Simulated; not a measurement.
# What other settings do to the phonons of PbSe(001) slab, 2 layers, part 2 of 2

Which inputs matter for the phonons of PbSe(001) slab, 2 layers, and which break the run?

DFT LDA, scalar-relativistic, plane waves, PAW; PAW set soft_1.

So far, highest frequency on the path or at a solved wavevector (cm⁻¹): step 3 (the dispersion) 173.

## Step 4: Test: looser force threshold

The change under test: looser force threshold. Small displacements give small forces, which a loose threshold can swamp. Against the base run the input also has finite displacements, to which this key belongs, in place of linear response, in the unit cell and a cap on SCF iterations.

File input.yaml:

```yaml
crystal:
  lattice:
    - [3.0259358111, 3.0259358111, 0.0]
    - [-3.0259358111, 3.0259358111, 0.0]
    - [0.0, 0.0, 29.92001632]
  atoms:
    - { symbol: Pb, position: [0.0, 0.0, 0.2226346373] }
    - { symbol: Pb, position: [0.5, 0.5, 0.3141297758] }
    - { symbol: Se, position: [0.5, 0.5, 0.2214693541] }
    - { symbol: Se, position: [0.0, 0.0, 0.315295059] }
  periodic: [true, true, false]
kpoints:
  mp_grid: { grid: [8, 8, 1] }
hamiltonian:
  xc: lda
  pseudopotentials: { kind: paw, paw: { folder: soft_1 }, xc_functional: pbe }
scf:
  occupations: { method: fixed }
  max_iter: 100
output:
  eigenvalues: true
phonons:
  method: fd
  supercell: [1, 1, 1]
  dr2_threshold: 0.0001
  amplitude: 0.002
```

Run with:

```sh
> dft run input.yaml --threads 8 --pin off --max-ram 16384MiB --backend cpu --events-out ev --progress --plain --runs-dir out
```

Numbers of over 12 decimals in the logs are rounded to 6 here.

Output:

```text
Warning: phonons.dr2_threshold = 1e-4 eV is looser than this run's default, which is 1e-7 eV or tighter. The error in the forces grows as the threshold's square root, so leave the key out unless less accurate forces are enough
[...]
Crystal: 4 atoms, lattice volume = 547.913 Å³
Basis set: ecut = 420 eV, 10675 PW (Γ)
Bands: 36, of which v1, the nominal top of the filled ones, is band 30 counted from 1 (29 counted from 0)
Symmetry: 16 space group operations
k-points: 15 of 64
[...]
SCF iter   1: F=—  HF=-33977.070496 eV  |F-HF|=—  |Δ(HF+E_count)|=         —  Δρ=1.35e-2  dr2=2.46e0  ethr=3.10e-3  ⟨swp⟩=6.8  Hψ=2344  notcnv=0  defer=58
[...]
SCF iter   6: F=-33976.292729 eV  HF=-33976.292755 eV  |F-HF|=2.64e-5  |Δ(HF+E_count)|=   1.80e-5  Δρ=5.44e-5  dr2=4.44e-5  ethr=1.67e-7  ⟨swp⟩=27.0  Hψ=5800  notcnv=0
solved again in the potential of the output density, the published upper band edge moves by more than its bar of 0.0100 eV — the edges read -4.650 and -3.247 eV as published, apart by 1.403 eV, and -4.659 and -3.258 eV there, apart by 1.402 eV (bands.shift_under_output_density in the report); what that solve read of every published level stands there too (table_levels), under no notice of its own; the gap depends on these edges, and so does fermi_energy_ev where the fill places it by them, and anything measured from that level: a work function, a level alignment, the zero of a density of states (output.eigenvalues, Limitations)
SCF 1 converged in 6 iterations: F = -33976.292729 eV  dr2 = 4.44e-5
[...]
Symmetry: 2 space group operations
k-points: 21 of 64 (time reversal used)
[...]
iter 1 solved again at ethr=3.53e-7 eV; its pass at ethr=3.10e-3 eV (dr2=2.12e-4 eV) is discarded
[...]
SCF iter   2: F=-33976.292724 eV  HF=-33976.292749 eV  |F-HF|=2.54e-5  |Δ(HF+E_count)|=   2.64e-6  Δρ=3.35e-5  dr2=3.14e-5  ethr=9.00e-8  ⟨swp⟩=10.9  Hψ=4508  notcnv=0
SCF 2 converged in 2 iterations: F = -33976.292724 eV  dr2 = 3.14e-5
[...]
SCF iter   3: F=-33976.292669 eV  HF=-33976.292753 eV  |F-HF|=8.47e-5  |Δ(HF+E_count)|=   1.07e-5  Δρ=4.13e-5  dr2=9.41e-5  ethr=1.67e-7  ⟨swp⟩=8.7  Hψ=4853  notcnv=0
SCF 3 converged in 3 iterations: F = -33976.292669 eV  dr2 = 9.41e-5
[...]
SCF iter   2: F=-33976.292708 eV  HF=-33976.292751 eV  |F-HF|=4.30e-5  |Δ(HF+E_count)|=   2.23e-6  Δρ=3.61e-5  dr2=4.96e-5  ethr=8.56e-8  ⟨swp⟩=11.0  Hψ=4672  notcnv=0
SCF 4 converged in 2 iterations: F = -33976.292708 eV  dr2 = 4.96e-5
[...]
SCF iter   4: F=-33976.292743 eV  HF=-33976.292745 eV  |F-HF|=2.41e-6  |Δ(HF+E_count)|=   9.18e-6  Δρ=2.35e-5  dr2=7.36e-6  ethr=1.67e-7  ⟨swp⟩=8.2  Hψ=4464  notcnv=0
SCF 5 converged in 4 iterations: F = -33976.292743 eV  dr2 = 7.36e-6
SCF converged after 6 iterations
Free energy (F): -33976.292729 eV
[...]
Internal energy: -33976.292729 eV  (E = F + TS)
E sigma→0 (E₀):  -33976.292729 eV
Fermi energy:    -4.650058 eV
[...]
--- Forces (eV/Å), atoms counted from 1 ---
  atom   1  Pb     0.00000000    -0.00000000     0.00118786
  atom   2  Pb     0.00000000     0.00000000    -0.00118786
  atom   3  Se    -0.00000000    -0.00000000    -0.00123214
  atom   4  Se     0.00000000    -0.00000000     0.00123214
  max |Σ_I F_I| component: 3.18e-22 eV/Å
--- Band table (eV; the first three rows and the last of 15) ---
  k-point 0: bands = [... 26 lower, -7.4205, -6.3244, -6.3244, -5.2560, -2.8482, -0.5255 (-0.5281°), -0.3450 (-0.3449°), 0.1085 (-0.0126°?), ... 2 higher]
  k-point 1: bands = [... 26 lower, -7.2010, -6.2112, -6.0350, -5.2888, -2.8622, -0.6645 (-0.6644°), -0.4217 (-0.4239°), -0.2722 (-0.2722°), ... 2 higher]
  k-point 2: bands = [... 26 lower, -6.6876, -5.9174, -5.4379, -5.3718, -2.8143, -2.0591, -1.3355 (-1.3355°), -0.9422 (-0.9421°), ... 2 higher]
  k-point 14: bands = [... 26 lower, -7.8776, -7.8776, -6.2937, -6.2937, -1.0492, -1.0492, 0.2914, 0.2914, ... 2 higher]
  ° read free of the cell's end (the report's vacuum.weakly_bound_levels)
  °? not known for the slab's own: over its row's bound_up_to_ev there, or no deeper under its free states than its continued_xc_part_ev in size
--- Phonons: 4 displaced members + reference (amplitude 0.002 Å, Σ member SCF iterations 11) ---
  symmetry images taken by strict's conditions (phonons.symmetry_images: auto; settled by no image being taken that strict refuses)
  ASR residual: 8.114e-1 → 0.000e0 eV/Å²; symmetrization residual: 8.223e-1 eV/Å²
  largest component of a force at the reference: 1.2e-3 eV/Å
  ASR residual per site (eV/Å²): 2.09e-1 2.09e-1 8.11e-1 8.11e-1
[...]
```

Run time: 13 s. Hardware: 8 threads of Arm Neoverse V1, shared host; peak memory 1.3 GiB; 99 s of CPU time.

The run finished. A setting was moved off its sound value on purpose, so it serves as a test and not as the result.

The fault put into the input: a force threshold too loose for the displacement.

## Step 5: Test: first element's mass doubled

The change under test: first element's mass doubled. Force constants stay, and frequencies scale with the masses. Against the base run the input also has a 2×2×1 q mesh.

input.yaml, the sections that differ from step 4:

```yaml
scf:
  occupations: { method: fixed }
phonons:
  method: dfpt
  qmesh: [2, 2, 1]
  temperatures: { t_max: 1000, t_step: 50 }
  qpath:
    path: [[0.0, 0.0, 0.0], [0.0, 0.5, 0.0], [0.5, 0.5, 0.0], [0.0, 0.0, 0.0]]
    npoints: 10
  dielectric: false
  masses: [{ species: Pb, mass: 414.4 }]
# crystal, kpoints, hamiltonian, output: as in step 4
```

Output:

```text
[...]
Crystal: 4 atoms, lattice volume = 547.913 Å³
Basis set: ecut = 420 eV, 10675 PW (Γ), exchange–correlation on 60×60×400 points (8 copies of the dense FFT grid, shifted against one another)
Bands: 36, of which v1, the nominal top of the filled ones, is band 30 counted from 1 (29 counted from 0)
Symmetry: 16 space group operations
k-points: 15 of 64 (irreducible under 8 space group operations)
[...]
SCF iter   1: F=—  HF=-33977.070460 eV  |F-HF|=—  |Δ(HF+E_count)|=         —  Δρ=1.35e-2  dr2=2.46e0  ethr=3.10e-3  ⟨swp⟩=6.8  Hψ=2344  notcnv=0  defer=58
[...]
SCF iter  12: F=-33976.292718 eV  HF=-33976.292718 eV  |F-HF|=4.37e-11  |Δ(HF+E_count)|=  1.46e-11  Δρ=7.85e-9  dr2=2.10e-13  ethr=1.00e-12  ⟨swp⟩=26.6  Hψ=4773  notcnv=0
SCF 1 converged in 12 iterations: F = -33976.292718 eV  dr2 = 2.10e-13
[...]
SCF converged after 12 iterations
Free energy (F): -33976.292718 eV
[...]
Internal energy: -33976.292718 eV  (E = F + TS)
E sigma→0 (E₀):  -33976.292718 eV
Fermi energy:    -4.649145 eV
[...]
--- Band table (eV; the first three rows and the last of 15) ---
  k-point 0: bands = [... 26 lower, -7.4202, -6.3236, -6.3236, -5.2548, -2.8462, -0.5243 (-0.5267°), -0.3449 (-0.3449°), 0.1229 (-0.0019°), ... 2 higher]
  k-point 1: bands = [... 26 lower, -7.2008, -6.2104, -6.0341, -5.2877, -2.8602, -0.6639 (-0.6638°), -0.4205 (-0.4225°), -0.2719 (-0.2719°), ... 2 higher]
  k-point 2: bands = [... 26 lower, -6.6874, -5.9167, -5.4367, -5.3708, -2.8124, -2.0585, -1.3350 (-1.3350°), -0.9412 (-0.9412°), ... 2 higher]
  k-point 14: bands = [... 26 lower, -7.8767, -7.8767, -6.2927, -6.2927, -1.0477, -1.0477, 0.2927, 0.2927, ... 2 higher]
  ° read free of the cell's end (the report's vacuum.weakly_bound_levels)
[...]
ASR residual: 1.094e-4 → 0.000e0 eV/Å²; symmetrization residual: 4.751e-5 eV/Å²
[...]
ASR residual per site (eV/Å²): 1.46e-5 2.03e-5 1.09e-4 4.07e-5
[...]
--- Phonons (arbitrary-q DFPT): 3 irreducible q on the 2×2×1 mesh ---
[...]
interpolated dispersion: 31 rows × 12 modes
[...]
```

It took 3.2 min on 8 threads; peak memory 2.6 GiB.

Numbers from this step:

```yaml
highest_frequency_on_the_path_or_at_a_solved_wavevector: 160.2 cm⁻¹
mean_frequency: 78.5 cm⁻¹
highest_optical_mode_at_the_zone_centre_no_lo_to_term: 160.2 cm⁻¹
lowest_optical_zone_centre_mode: 26.66 cm⁻¹
lowest_mode_on_the_q_mesh_acoustic_modes_at_gamma_apart: 24.55 cm⁻¹
zero_point_energy_per_atom: 14.59 meV
heat_capacity_at_300_k: 24.53 J/(mol atoms K)
vibrational_entropy_at_300_k: 55.08 J/(mol atoms K)
```

Frequencies (cm⁻¹) solved at each irreducible wavevector; negative means imaginary. Frequencies by wavevector, by row:

| q in reciprocal lattice units | star | mode 1 | mode 2 | mode 3 | mode 4 | mode 10 | mode 11 | mode 12 |
| --- | --- | --- | --- | --- | --- | --- | --- | --- |
| 0 0 0 | 1 | 0 | 0 | 0 | 26.7 | 98.9 | 133.2 | 160.2 |
| 0 -0.5 0 | 2 | 27.1 | 27.1 | 38.6 | 38.6 | 130.3 | 151.8 | 151.8 |
| -0.5 -0.5 0 | 1 | 24.6 | 24.6 | 26.5 | 26.5 | 105.4 | 139.5 | 139.5 |

With first element's mass doubled the lowest optical mode at Γ goes from 37.1 to 26.7 cm⁻¹ and the highest from 172.5 to 160.2 cm⁻¹.

## Step 6: Outcome

| Property | Result |
| --- | --- |
| highest optical mode at the zone centre (no LO-TO term), base | 173 cm⁻¹ |
| lowest optical zone-centre mode, base | 37.1 cm⁻¹ |
| highest optical mode at the zone centre (no LO-TO term), first element's mass doubled | 160 cm⁻¹ |
| lowest optical zone-centre mode, first element's mass doubled | 26.7 cm⁻¹ |

In words: With finite displacements and looser force threshold in place of linear response, the modes at Γ move by up to 52.7 cm⁻¹, and the result is not to be trusted. With first element's mass doubled the lowest optical mode at Γ goes from 37.1 to 26.7 cm⁻¹ and the highest from 172.5 to 160.2 cm⁻¹. In a sheet or slab the interpolated bending branch near Γ is rough, since the rotational sum rule isn't imposed. The interpolation holds no dipole term, so the longitudinal optical branches lack the steep rise from Γ that a polar sheet shows. Dielectric tensors refer to the cell with its vacuum. Spin-orbit coupling is left out, which can matter for the heavy elements here. The PAW files were made for PBE and serve the other functionals too. The starting cell was built on a prototype and not taken from a measurement. These are harmonic frequencies at zero temperature: anharmonic shifts, linewidths and thermal expansion are left out.

[Logs are printed without paths, hosts, clocks, repeated set-up lines and the standing remarks that a program may print on its own settings, such as how far it seeks lower states.]

[Hosts, paths, dates, database ids (printed as entryN), source tags and the programs' standing remarks are cut or masked in the printed files.]
